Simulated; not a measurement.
Entries from a set of simulations; values are calculated unless marked as measured. Some values are withheld and marked by numbers in brackets.

```
The 1T-NiSe2 bilayer (AA) under a gate
1.0
     3.52757    0.00000    0.00000
    -1.76379    3.05497    0.00000
     0.00000    0.00000   44.88081
Se Ni
4 2
Direct
  0.66667 0.33333 0.41889
  0.33333 0.66667 0.47404
  0.66667 0.33333 0.52596
  0.33333 0.66667 0.58111
  0.00000 0.00000 0.44688
  0.00000 0.00000 0.55312
# method: plane-wave DFT, PBE-D3(BJ), built-in PAW (and 1 further level or step)
# program: unnamed code
# settings of one run: cutoff 420 eV, 48×48×1 k-mesh, Fermi-Dirac occupations, smearing width 0.02585 eV, 2 layers, stack 1T-NiSe2 bilayer (AA), gates one, above, added electrons 0, PAW set soft 2, distance from the layer to a gate 5 Å
# cost: 12 runs, 69 min in all on 4 threads of Arm Neoverse V1, shared host (the runs of this entry)
# notes: This run has no spin polarisation, although Ni can carry a moment. The program’s warnings: xc potential rough in thin density. The main runs have no spin polarisation; a magnetic state could lie lower and would change these results. Spin-orbit coupling is left out.
# gap with uncharged gates: none
# gate voltage at 10×10¹³ holes per cm²: [1]
# gate voltage at 10×10¹³ electrons per cm²: +6.71 V
# total capacitance near 8×10¹³ holes per cm²: 2.23 µF/cm²
```

Q: Give the missing entries.

[1] gate voltage at 10×10¹³ holes per cm² (1T-NiSe2 bilayer, AA): -7.11 V. Putting 10×10¹³ holes per cm² on the layer takes -7.11 V on the gate; how far the Fermi level moves against the bands is taken for single layers without spin and with an even electron count alone.

[Logs are printed without paths, hosts, clocks, repeated set-up lines and the standing remarks that a program may print on its own settings, such as how far it seeks lower states.]

[Hosts, paths, dates, database ids (printed as entryN), source tags and the programs' standing remarks are cut or masked in the printed files.]

[Maps of the electrostatic potential energy from the program leave out the sawtooth potential of an applied field or a dipole correction, so their vacuum need not be flat; planar profiles and work functions include it.]
